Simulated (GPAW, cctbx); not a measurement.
# Reading charge transfer from structure factors

(CaO)1(YN)1, P4/mmm (no. 123), a = 3.4413 Å, b = 3.4413 Å, c = 4.8828 Å, α = 90.00°, β = 90.00°, γ = 90.00°.

| atom | mult. | x | y | z |
| --- | --- | --- | --- | --- |
| Y1 | 1 | 1/2 | 1/2 | 1/2 |
| Ca1 | 1 | 0 | 0 | 0 |
| O1 | 1 | 1/2 | 1/2 | 0 |
| N1 | 1 | 0 | 0 | 1/2 |

The cell is a (CaO)1(YN)1 superlattice along [001] of the rock-salt type, started at the mean lattice constant and relaxed freely, with no substrate.

Absolute values of the static structure factors of the conventional cell from DFT (PBE, GPAW) against free spherical atoms, in electrons:

```
hkl  d (Å)  free atoms  crystal
001  4.883       16.92    16.97
100  3.441       18.33    18.11
101  2.813       35.69    35.04
002  2.441       54.56    55.36
110  2.433       54.49    55.23
111  2.178       14.84    14.73
102  1.991       16.48    16.52
112  1.724       46.37    46.44
200  1.721       46.33    46.38
003  1.628       13.84    13.84
```

**Question.** Which way does charge move, and which reflections show it best?

Project each element's phase sum on the total phase. At low angle |F| should rise if density moves to atoms that scatter in phase and fall if it moves to atoms that scatter against it.

| hkl | Y in phase | Ca in phase | O in phase | N in phase | change (e) | (%) |
| --- | --- | --- | --- | --- | --- | --- |
| 001 | +1.0 | -1.0 | -1.0 | +1.0 | +0.05 | +0.3 |
| 100 | +1.0 | -1.0 | +1.0 | -1.0 | -0.22 | -1.2 |
| 101 | +1.0 | +1.0 | -1.0 | -1.0 | -0.65 | -1.8 |
| 002 | +1.0 | +1.0 | +1.0 | +1.0 | +0.80 | +1.5 |
| 110 | +1.0 | +1.0 | +1.0 | +1.0 | +0.74 | +1.4 |
| 111 | +1.0 | -1.0 | -1.0 | +1.0 | -0.11 | -0.8 |
| 102 | +1.0 | -1.0 | +1.0 | -1.0 | +0.04 | +0.2 |
| 112 | +1.0 | +1.0 | +1.0 | +1.0 | +0.07 | +0.2 |

Low-angle reflections that set elements apart and change by more than 0.05 e: 100, 101 and 111. The real-space density gives Voronoi charges Y +0.48, Ca +0.29, O -0.26, N -0.51 e. The signs that these charges predict hold for 100 and 101 and fail for 111, so the simple rule can't give the direction here. The reflections see the density near the nuclei and the atoms' change of size and shape; Voronoi cells count what crosses the midplanes.

Measured cost of the runs behind these results (CaYNO), on shared hosts:

| program | run | level | atoms | k-mesh | cutoff | hardware | wall time |
| --- | --- | --- | --- | --- | --- | --- | --- |
| GPAW | relaxation | PBE | 4 | 7×7×5 | 900 eV | 4 MPI ranks of Intel Xeon Platinum 8581C at 2.10GHz (Emerald Rapids) | 26 s |
| GPAW | SCF and density | PBE | 4 | 7×7×5 | 550 eV | 4 MPI ranks of Intel Xeon Platinum 8581C at 2.10GHz (Emerald Rapids) | 8.8 s |
| cctbx | structure factors | – | – | – | – | 1 thread of Intel Xeon Platinum 8581C at 2.10GHz (Emerald Rapids) | 0.26 s |

Each time is that of one step. Some steps read the files of earlier runs, which need not all be listed here.

[Outputs are excerpts: Python notices, other lines and further rows are left out; steps that failed or that the build refused (PBEsol, TPSS) are not shown.]

[Logs are printed without paths, hosts, clocks, repeated set-up lines and the standing remarks that a program may print on its own settings, such as how far it seeks lower states.]
